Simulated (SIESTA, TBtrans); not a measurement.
# Green-function transport: 9 atomic layers of Si(001), Si-terminated, between Fe(100) leads (relaxed at zero bias, lead layers held), part 2 of 3

Aim: how much does the transmission of 9 atomic layers of Si(001), Si-terminated, between Fe(100) leads (relaxed at zero bias, lead layers held) hang on the level of theory, and what does each level cost? The current runs along the third cell vector; the first and last atoms are layers of the leads.

SIESTA 5.4.2 and TBtrans 5.4.2; PBE, numerical atomic orbitals (DZP), PseudoDojo norm-conserving files converted to PSML; other levels are named step by step (the session's first sound run).

So far. Step 3 (One principal layer of the lead): SIESTA lists orbital radii in bohr. The longest on the lead's atoms, 6.58 bohr, is 3.48 Å, so two such orbitals overlap up to 6.96 Å; the nearest atoms of layers two apart are 10.11 Å apart. The projectors of the pseudopotentials let the Hamiltonian reach a little farther than the overlap. Step 4 (The junction at zero bias, case PBE, DZP, periodic): This run is periodic; the leads' self-energies come in only at the next step.

### 5. Transmission at zero bias, case PBE, DZP, periodic

This step: PBE, numerical atomic orbitals (DZP), PseudoDojo norm-conserving files converted to PSML; Hamiltonian of the periodic cell between leads' self-energies (TBtrans 5.4.2).

T(E) comes from the Green function of the saved Hamiltonian with both leads attached, energy by energy.

File TBT.fdf:

```
TS.Voltage 0 eV
TBT.HS DEV.TSHS
%block TBT.k
  12 0 0 0.0
  0 12 0 0.0
  0 0 1 0.0
%endblock TBT.k
%block TBT.Contour.line
  from -1.02 eV to 1.02 eV
  delta 0.04 eV
  method mid-rule
%endblock TBT.Contour.line
TBT.T.Bulk true
TBT.DOS.Gf true
TBT.T.Eig 0
TBT.Elecs.Eta 0.0001 eV
%include DEV.fdf
```

Command:

```console
$ OMP_NUM_THREADS=1 mpirun -n 4 tbtrans TBT.fdf > periodic.tbt0.out
```

Run time: 19 min. Hardware: 4 MPI ranks of AMD EPYC 7R13 (Zen 3), shared host; peak memory 0.39 GiB.

This step gave:

```
transmission of spin up   : 0.09165
transmission of spin down : 0.1396
open channels, spin up    : 4.037
open channels, spin down  : 1.735
conductance               : 0.1066 G₀
conductance per area      : 5.16e13 S/m²
```

Each spin. Transmission against energy, zero at the Fermi level:

```
energy (eV)      up     down
     -1.000   0.228    0.320
     -0.960   0.217    0.303
     -0.920   0.255    0.274
     -0.880   0.246    0.251
     -0.840   0.226    0.230
     -0.800   0.206    0.206
     -0.720   0.194    0.165
     -0.680   0.173    0.151
     -0.640   0.164    0.136
     -0.560   0.150   0.0976
     -0.520   0.148   0.0965
     -0.440   0.135   0.0784
     -0.400   0.122   0.0770
     -0.360   0.117   0.0761
     -0.280   0.113   0.0605
     -0.240   0.111   0.0504
     -0.200   0.101   0.0583
     -0.120   0.111   0.0611
     -0.080   0.103    0.111
     -0.040  0.0876    0.116
      0.000  0.0916    0.140
      0.040  0.0931    0.129
      0.080  0.0733   0.0936
      0.120  0.0642   0.0751
      0.200  0.0689   0.0495
      0.240  0.0561   0.0307
      0.280  0.0699   0.0421
      0.360  0.0567  0.00844
      0.400  0.0725   0.0113
      0.440  0.0652   0.0244
      0.520  0.0619   0.0346
      0.560  0.0588   0.0607
      0.640  0.0884   0.0529
      0.680  0.0746   0.0470
      0.720  0.0660   0.0400
      0.800  0.0751   0.0229
      0.840  0.0847   0.0216
      0.880  0.0957   0.0266
      0.960   0.115   0.0339
      1.000   0.109   0.0463
```

At the mean Fermi level; k in fractions of b1, b2. Transmission by k, spin up, the first 40 of 74 rows:

```csv
k1,k2,weight,t
-0.4167,0,0.01389,0.07137
-0.3333,0,0.01389,0.09877
-0.25,0,0.01389,0.1424
-0.1667,0,0.01389,0.1348
-0.08333,0,0.01389,0.4487
0,0,0.006944,0.6559
0.5,0,0.006944,0.07534
-0.4167,0.08333,0.01389,0.04059
-0.3333,0.08333,0.01389,0.06521
-0.25,0.08333,0.01389,0.0978
-0.1667,0.08333,0.01389,0.3404
-0.08333,0.08333,0.01389,0.4249
0,0.08333,0.01389,0.4445
0.08333,0.08333,0.01389,0.4249
0.1667,0.08333,0.01389,0.3404
0.25,0.08333,0.01389,0.0978
0.3333,0.08333,0.01389,0.06521
0.4167,0.08333,0.01389,0.04059
0.5,0.08333,0.01389,0.02851
-0.4167,0.1667,0.01389,8.88e-4
-0.3333,0.1667,0.01389,0.004715
-0.25,0.1667,0.01389,0.01962
-0.1667,0.1667,0.01389,0.05362
-0.08333,0.1667,0.01389,0.332
0,0.1667,0.01389,0.1416
0.08333,0.1667,0.01389,0.332
0.1667,0.1667,0.01389,0.05362
0.25,0.1667,0.01389,0.01962
0.3333,0.1667,0.01389,0.004715
0.4167,0.1667,0.01389,8.88e-4
0.5,0.1667,0.01389,8.09e-4
-0.4167,0.25,0.01389,0.007824
-0.3333,0.25,0.01389,0.005144
-0.25,0.25,0.01389,0.06395
-0.1667,0.25,0.01389,0.01973
-0.08333,0.25,0.01389,0.1157
0,0.25,0.01389,0.1914
0.08333,0.25,0.01389,0.1157
0.1667,0.25,0.01389,0.01973
0.25,0.25,0.01389,0.06395
```

Mulliken DOS an atom, spin up over height of the atomic layer and energy from the Fermi level.

Values in states/eV, 22 rows by 14 columns, each cell a mean:
```
1.20 0.37 0.19 0.11 0.10 0.08 0.08 0.08 0.09 0.11 0.18 0.20 0.58 1.98
1.05 0.34 0.18 0.11 0.10 0.09 0.09 0.09 0.10 0.11 0.16 0.20 0.51 1.81
1.65 0.30 0.15 0.09 0.08 0.06 0.06 0.06 0.08 0.09 0.14 0.20 0.56 2.03
0.92 0.27 0.14 0.09 0.07 0.06 0.07 0.07 0.08 0.09 0.14 0.22 0.88 2.57
0.86 0.27 0.13 0.08 0.07 0.06 0.06 0.06 0.07 0.08 0.13 0.18 0.45 1.97
0.89 0.29 0.15 0.08 0.06 0.05 0.05 0.05 0.06 0.08 0.14 0.18 0.38 1.69
0.97 0.34 0.19 0.08 0.06 0.04 0.03 0.04 0.06 0.08 0.17 0.21 0.43 2.11
1.58 0.38 0.18 0.08 0.06 0.03 0.03 0.03 0.05 0.08 0.15 0.22 0.48 3.18
1.81 0.31 0.14 0.08 0.05 0.03 0.03 0.03 0.05 0.08 0.13 0.22 0.41 1.89
1.53 0.31 0.13 0.08 0.05 0.03 0.03 0.03 0.05 0.09 0.13 0.22 0.35 1.38
1.59 0.39 0.18 0.10 0.06 0.04 0.03 0.04 0.05 0.10 0.15 0.28 0.43 1.54
1.14 0.40 0.15 0.11 0.05 0.04 0.03 0.04 0.06 0.12 0.18 0.35 0.60 1.71
1.13 0.43 0.16 0.13 0.06 0.05 0.04 0.05 0.06 0.13 0.16 0.37 0.66 1.64
1.42 0.54 0.16 0.13 0.06 0.05 0.04 0.05 0.07 0.14 0.16 0.48 0.82 1.75
1.94 0.74 0.20 0.14 0.06 0.05 0.04 0.05 0.06 0.14 0.16 0.52 0.91 1.67
3.47 1.33 0.30 0.16 0.07 0.06 0.04 0.06 0.07 0.15 0.17 0.62 0.96 1.72
3.51 0.84 0.19 0.15 0.07 0.06 0.05 0.06 0.07 0.15 0.18 0.72 0.99 1.44
2.25 0.90 0.18 0.16 0.08 0.06 0.05 0.06 0.08 0.15 0.16 0.76 0.98 1.96
2.38 1.02 0.18 0.16 0.08 0.07 0.06 0.07 0.08 0.15 0.16 0.82 1.10 2.04
3.28 1.25 0.19 0.15 0.08 0.08 0.07 0.08 0.09 0.14 0.15 0.92 1.28 1.66
3.50 1.59 0.20 0.15 0.10 0.09 0.08 0.09 0.09 0.14 0.15 1.20 1.67 2.26
4.59 1.77 0.19 0.15 0.10 0.09 0.08 0.09 0.09 0.13 0.14 1.33 2.05 2.59
```
Columns: height of the atomic layer (Å) from 9.24 to 27.0 (not evenly spaced); rows upwards: energy from the Fermi level (eV) from -1 to 1.

At the mean Fermi level; k in fractions of b1, b2. Transmission by k, spin down, the first 40 of 74 rows:

| k1 | k2 | weight | t |
| --- | --- | --- | --- |
| -0.4167 | 0 | 0.01389 | 0.03119 |
| -0.3333 | 0 | 0.01389 | 0.4478 |
| -0.25 | 0 | 0.01389 | 0.5718 |
| -0.1667 | 0 | 0.01389 | 0.3102 |
| -0.08333 | 0 | 0.01389 | 0.2421 |
| 0 | 0 | 0.006944 | 0.142 |
| 0.5 | 0 | 0.006944 | 0.1248 |
| -0.4167 | 0.08333 | 0.01389 | 0.01993 |
| -0.3333 | 0.08333 | 0.01389 | 0.05363 |
| -0.25 | 0.08333 | 0.01389 | 0.02169 |
| -0.1667 | 0.08333 | 0.01389 | 0.1857 |
| -0.08333 | 0.08333 | 0.01389 | 0.1722 |
| 0 | 0.08333 | 0.01389 | 0.2611 |
| 0.08333 | 0.08333 | 0.01389 | 0.1722 |
| 0.1667 | 0.08333 | 0.01389 | 0.1857 |
| 0.25 | 0.08333 | 0.01389 | 0.02169 |
| 0.3333 | 0.08333 | 0.01389 | 0.05363 |
| 0.4167 | 0.08333 | 0.01389 | 0.01993 |
| 0.5 | 0.08333 | 0.01389 | 0.7992 |
| -0.4167 | 0.1667 | 0.01389 | 0.003143 |
| -0.3333 | 0.1667 | 0.01389 | 9.17e-4 |
| -0.25 | 0.1667 | 0.01389 | 0.2825 |
| -0.1667 | 0.1667 | 0.01389 | 0.1965 |
| -0.08333 | 0.1667 | 0.01389 | 0.3054 |
| 0 | 0.1667 | 0.01389 | 0.2768 |
| 0.08333 | 0.1667 | 0.01389 | 0.3054 |
| 0.1667 | 0.1667 | 0.01389 | 0.1965 |
| 0.25 | 0.1667 | 0.01389 | 0.2825 |
| 0.3333 | 0.1667 | 0.01389 | 9.17e-4 |
| 0.4167 | 0.1667 | 0.01389 | 0.003143 |
| 0.5 | 0.1667 | 0.01389 | 0.06056 |
| -0.4167 | 0.25 | 0.01389 | 8.42e-4 |
| -0.3333 | 0.25 | 0.01389 | 2.04e-4 |
| -0.25 | 0.25 | 0.01389 | 0.02839 |
| -0.1667 | 0.25 | 0.01389 | 0.2651 |
| -0.08333 | 0.25 | 0.01389 | 0.4874 |
| 0 | 0.25 | 0.01389 | 0.3871 |
| 0.08333 | 0.25 | 0.01389 | 0.4874 |
| 0.1667 | 0.25 | 0.01389 | 0.2651 |
| 0.25 | 0.25 | 0.01389 | 0.02839 |

Mulliken DOS an atom, spin down over height of the atomic layer and energy from the Fermi level.

Values in states/eV, 22 rows by 14 columns, each cell a mean:
```
 2.3  1.2  0.2  0.1  0.1  0.1  0.1  0.1  0.1  0.1  0.1  0.7  0.6  2.1
10.0  2.8  1.0  0.6  0.1  0.1  0.1  0.1  0.1  0.1  0.1  0.7  1.1  5.4
 0.8  0.9  0.6  0.4  0.1  0.1  0.1  0.1  0.1  0.1  0.1  0.6  0.7  3.5
 0.6  0.6  0.1  0.1  0.1  0.0  0.0  0.0  0.1  0.1  0.1  0.5  0.2  0.9
 1.1  0.9  0.2  0.2  0.1  0.1  0.0  0.1  0.1  0.2  0.2  0.6  0.3  0.7
 0.7  0.7  0.2  0.1  0.1  0.0  0.0  0.0  0.1  0.1  0.2  0.6  0.2  0.5
 3.0  1.1  0.3  0.2  0.1  0.0  0.0  0.0  0.1  0.1  0.1  0.5  0.2  0.5
 1.5  0.9  0.2  0.1  0.0  0.0  0.0  0.0  0.0  0.1  0.2  0.7  0.2  0.4
 1.6  1.0  0.3  0.2  0.0  0.0  0.0  0.0  0.0  0.2  0.2  0.8  0.3  0.4
 2.9  1.7  0.3  0.2  0.1  0.0  0.0  0.0  0.0  0.1  0.2  0.9  0.3  0.5
 1.0  1.8  0.3  0.2  0.1  0.1  0.1  0.0  0.1  0.2  0.3  1.4  0.5  0.6
 1.2  2.4  0.5  0.3  0.1  0.1  0.1  0.1  0.1  0.3  0.4  2.1  0.8  0.7
 1.6  1.1  0.2  0.1  0.1  0.0  0.0  0.0  0.0  0.1  0.1  0.7  0.5  0.7
 0.8  0.5  0.1  0.1  0.0  0.0  0.0  0.0  0.0  0.1  0.2  0.6  0.4  0.8
 1.1  0.7  0.2  0.1  0.1  0.0  0.0  0.0  0.1  0.1  0.2  0.7  0.6  1.1
 1.3  0.7  0.2  0.1  0.1  0.0  0.0  0.0  0.1  0.1  0.2  0.7  0.6  1.1
 1.3  0.7  0.2  0.1  0.1  0.0  0.0  0.0  0.1  0.1  0.2  0.7  0.8  1.5
 1.5  0.8  0.2  0.1  0.1  0.0  0.0  0.0  0.1  0.1  0.2  0.8  0.9  1.7
 1.8  1.0  0.2  0.1  0.1  0.1  0.1  0.1  0.1  0.1  0.2  0.9  1.0  1.8
 1.7  1.0  0.2  0.1  0.1  0.1  0.1  0.1  0.1  0.1  0.2  1.0  1.1  2.0
 1.8  1.1  0.2  0.1  0.1  0.1  0.1  0.1  0.1  0.1  0.2  1.0  1.2  2.2
 1.9  1.2  0.3  0.2  0.2  0.1  0.1  0.1  0.2  0.2  0.4  1.1  1.3  2.0
```
Columns: height of the atomic layer (Å) from 9.24 to 27.0 (not evenly spaced); rows upwards: energy from the Fermi level (eV) from -1 to 1.

Each spin. The open channels of the lead by energy, zero at the Fermi level:

| energy (eV) | up | down |
| --- | --- | --- |
| -1.000 | 5.36 | 4.30 |
| -0.920 | 5.60 | 5.11 |
| -0.800 | 5.14 | 5.37 |
| -0.720 | 4.79 | 5.26 |
| -0.600 | 4.65 | 4.98 |
| -0.520 | 4.62 | 4.15 |
| -0.440 | 4.48 | 4.02 |
| -0.320 | 4.40 | 3.27 |
| -0.240 | 4.23 | 2.40 |
| -0.160 | 4.06 | 2.04 |
| -0.040 | 4.15 | 1.73 |
| 0.000 | 4.04 | 1.73 |
| 0.040 | 3.92 | 1.73 |
| 0.160 | 2.96 | 1.68 |
| 0.240 | 2.46 | 1.57 |
| 0.320 | 2.08 | 1.40 |
| 0.440 | 1.98 | 1.79 |
| 0.520 | 2.08 | 1.91 |
| 0.600 | 2.13 | 1.83 |
| 0.720 | 2.19 | 2.19 |
| 0.800 | 2.19 | 2.52 |
| 0.920 | 2.27 | 3.36 |
| 1.000 | 2.27 | 3.75 |

Each spin; device region. Table of density of states by energy, zero at the Fermi level; read off at these points; values in states/eV:

| energy (eV) | up | down |
| --- | --- | --- |
| -1.000 | 25.8 | 15.6 |
| -0.960 | 26.3 | 18.4 |
| -0.880 | 19.7 | 15.5 |
| -0.840 | 21.5 | 15.1 |
| -0.800 | 18.5 | 14.8 |
| -0.720 | 16.3 | 14.1 |
| -0.680 | 14.6 | 14.1 |
| -0.640 | 17.6 | 12.9 |
| -0.560 | 12.9 | 11.6 |
| -0.520 | 13.5 | 10.9 |
| -0.480 | 20.0 | 10.1 |
| -0.440 | 18.6 | 9.70 |
| -0.400 | 16.4 | 9.24 |
| -0.360 | 13.8 | 9.32 |
| -0.280 | 11.1 | 8.75 |
| -0.240 | 11.9 | 6.62 |
| -0.200 | 9.55 | 6.31 |
| -0.120 | 9.28 | 13.6 |
| -0.080 | 9.91 | 12.7 |
| -0.040 | 8.85 | 18.7 |
| 0.000 | 8.68 | 17.1 |
| 0.040 | 10.0 | 11.0 |
| 0.080 | 8.65 | 9.90 |
| 0.120 | 7.93 | 12.9 |
| 0.200 | 9.85 | 10.5 |
| 0.240 | 9.37 | 7.85 |
| 0.280 | 11.2 | 8.69 |
| 0.320 | 14.5 | 6.69 |
| 0.360 | 10.5 | 9.92 |
| 0.400 | 9.09 | 8.11 |
| 0.440 | 8.39 | 16.6 |
| 0.520 | 7.44 | 6.45 |
| 0.560 | 7.33 | 7.13 |
| 0.640 | 9.74 | 7.03 |
| 0.680 | 10.9 | 5.91 |
| 0.720 | 10.3 | 6.16 |
| 0.760 | 12.7 | 6.72 |
| 0.800 | 8.71 | 7.34 |
| 0.840 | 8.53 | 56.4 |
| 0.880 | 8.77 | 52.2 |
| 0.960 | 9.64 | 15.1 |
| 1.000 | 9.82 | 14.5 |

The conductance is 0.107 G0. The layers next to the electrodes carry up to 3.0 times the density of states of their neighbours, as a mean over the energy window, which a clean join to the bulk electrodes would not give, so these densities of states aren't the junction's own. In two junctions of this kind that were run again with their own Hamiltonian in the electrode layers, the excess vanished and the conductance moved by 4 and 5 % (one of them with a smaller broadening too); single k-points can move more. By hand: With G0 = 2e²/h = 77.48 µS, G = 0.107 × 77.48 µS = 8.26 µS, a resistance of 121 kΩ a cell. Per area that is a resistance of 0.0194 Ω µm².

### 6. Self-consistent junction, 0 V, case basis SZP

This step: PBE, numerical atomic orbitals (SZP), PseudoDojo norm-conserving files converted to PSML; periodic run of the junction (SIESTA 5.4.2).

Changed here: basis SZP. A smaller basis is cheaper as a rule and a larger one more complete; the conductance shows what that is worth. The electrode was run again at this level first.

File DEV.fdf:

```
SystemLabel DEV
NumberOfAtoms 43
NumberOfSpecies 2
%block ChemicalSpeciesLabel
  1 26 Fe
  2 14 Si
%endblock ChemicalSpeciesLabel
LatticeConstant 1.0 Ang
%block LatticeVectors
  4.002224 0.000000 0.000000
  0.000000 4.002224 0.000000
  0.000000 0.000000 36.268281
%endblock LatticeVectors
AtomicCoordinatesFormat Ang
%block AtomicCoordinatesAndAtomicSpecies
  0.000000 0.000000 0.707500 1
  2.001112 2.001112 0.707500 1
  2.001112 0.000000 2.122500 1
  0.000000 2.001112 2.122500 1
  0.000000 0.000000 3.537500 1
  2.001112 2.001112 3.537500 1
  2.001112 0.000000 4.952500 1
  0.000000 2.001112 4.952500 1
  0.000000 0.000000 6.367500 1
  2.001112 2.001112 6.367500 1
  2.001112 0.000000 7.782500 1
  0.000000 2.001112 7.782500 1
  0.000000 -0.000000 9.240113 1
  2.001112 2.001112 9.232642 1
  2.001112 0.000000 10.722286 1
  -0.000000 2.001112 10.635114 1
  0.000000 0.000000 11.954110 2
  2.001112 0.000000 13.354221 2
  2.001112 2.001112 14.704532 2
  -0.000000 2.001112 16.067855 2
  0.000000 0.000000 17.426797 2
  2.001112 -0.000000 18.785738 2
  2.001112 2.001112 20.149070 2
  -0.000000 2.001112 21.498312 2
  0.000000 -0.000000 22.897435 2
  2.001112 0.000000 24.214822 1
  0.000000 2.001112 24.123878 1
  -0.000000 0.000000 25.594477 1
  2.001112 2.001112 25.616057 1
  2.001112 0.000000 27.037742 1
  0.000000 2.001112 27.042584 1
  0.000000 0.000000 28.485781 1
  2.001112 2.001112 28.485781 1
  2.001112 0.000000 29.900781 1
  0.000000 2.001112 29.900781 1
  0.000000 0.000000 31.315781 1
  2.001112 2.001112 31.315781 1
  2.001112 0.000000 32.730781 1
  0.000000 2.001112 32.730781 1
  0.000000 0.000000 34.145781 1
  2.001112 2.001112 34.145781 1
  2.001112 0.000000 35.560781 1
  0.000000 2.001112 35.560781 1
%endblock AtomicCoordinatesAndAtomicSpecies
%block DM.InitSpin
  1 2.50
  2 2.50
  3 2.50
  4 2.50
  5 2.50
  6 2.50
  7 2.50
  8 2.50
  9 2.50
  10 2.50
  11 2.50
  12 2.50
  13 2.50
  14 2.50
  15 2.50
  16 2.50
  26 2.50
  27 2.50
  28 2.50
  29 2.50
  30 2.50
  31 2.50
  32 2.50
  33 2.50
  34 2.50
  35 2.50
  36 2.50
  37 2.50
  38 2.50
  39 2.50
  40 2.50
  41 2.50
  42 2.50
  43 2.50
%endblock DM.InitSpin
XC.Functional GGA
XC.Authors PBE
PAO.BasisSize SZP
PAO.EnergyShift 0.01 Ry
PAO.SplitNorm 0.15
Mesh.Cutoff 300 Ry
ElectronicTemperature 300 K
Spin polarized
MaxSCFIterations 200
SCF.MustConverge true
SCF.DM.Tolerance 0.0001
SCF.H.Tolerance 0.001 eV
SCF.Mixer.Method Pulay
SCF.Mixer.Weight 0.05
SCF.Mixer.History 10
WriteMullikenPop 1
%block kgrid.MonkhorstPack
  6 0 0 0.0
  0 6 0 0.0
  0 0 2 0.0
%endblock kgrid.MonkhorstPack
%block TS.Elecs
  Left
  Right
%endblock TS.Elecs
%block TS.Elec.Left
  HS ELEC.TSHS
  DM-init bulk
  chemical-potential Left
  semi-inf-direction -A3
  electrode-position 1
  bulk true
  Eta 0.0001 eV
  Out-of-core true
  tbt.Out-of-core false
%endblock TS.Elec.Left
%block TS.Elec.Right
  HS ELEC.TSHS
  DM-init bulk
  chemical-potential Right
  semi-inf-direction +A3
  electrode-position end -1
  bulk true
  Eta 0.0001 eV
  Out-of-core true
  tbt.Out-of-core false
%endblock TS.Elec.Right
%block TS.ChemPots
  Left
  Right
%endblock TS.ChemPots
%block TS.ChemPot.Left
  mu V/2
  contour.eq
    begin
      C-Left
      T-Left
    end
%endblock TS.ChemPot.Left
%block TS.Contour.C-Left
  part circle
  from -110.0 eV + V/2 to -10 kT + V/2
  points 40
  method g-legendre
%endblock TS.Contour.C-Left
%block TS.Contour.T-Left
  part tail
  from prev to inf
  points 10
  method g-fermi
%endblock TS.Contour.T-Left
%block TS.ChemPot.Right
  mu -V/2
  contour.eq
    begin
      C-Right
      T-Right
    end
%endblock TS.ChemPot.Right
%block TS.Contour.C-Right
  part circle
  from -110.0 eV - V/2 to -10 kT - V/2
  points 40
  method g-legendre
%endblock TS.Contour.C-Right
%block TS.Contour.T-Right
  part tail
  from prev to inf
  points 10
  method g-fermi
%endblock TS.Contour.T-Right
TS.Elecs.Neglect.Principal true
TS.Contours.Eq.Pole 2.5 eV
%block TS.Contours.nEq
  neq
%endblock TS.Contours.nEq
%block TS.Contour.nEq.neq
  part line
  from -|V|/2 - 5 kT to |V|/2 + 5 kT
  delta 0.02 eV
  method mid-rule
%endblock TS.Contour.nEq.neq
Diag.ParallelOverK true
SaveElectrostaticPotential true
DM.UseSaveDM true
SolutionMethod diagon
TS.HS.Save true
```

Command:

```console
$ OMP_NUM_THREADS=1 mpirun -n 4 siesta DEV.fdf > szp.scf0.out
```

Run time: 11 min. Hardware: 4 MPI ranks; peak memory 1.5 GiB.

Numbers from this step:

| Item | Value |
| --- | --- |
| free energy | -116940.4598 eV |
| Fermi energy | -4.264 eV |
| orbitals | 523 |

(Continued in part 3 of 3.)

[Logs are printed without paths, hosts, clocks, repeated set-up lines and the standing remarks that a program may print on its own settings, such as how far it seeks lower states.]

[Hosts, paths, dates, database ids (printed as entryN), source tags and the programs' standing remarks are cut or masked in the printed files.]
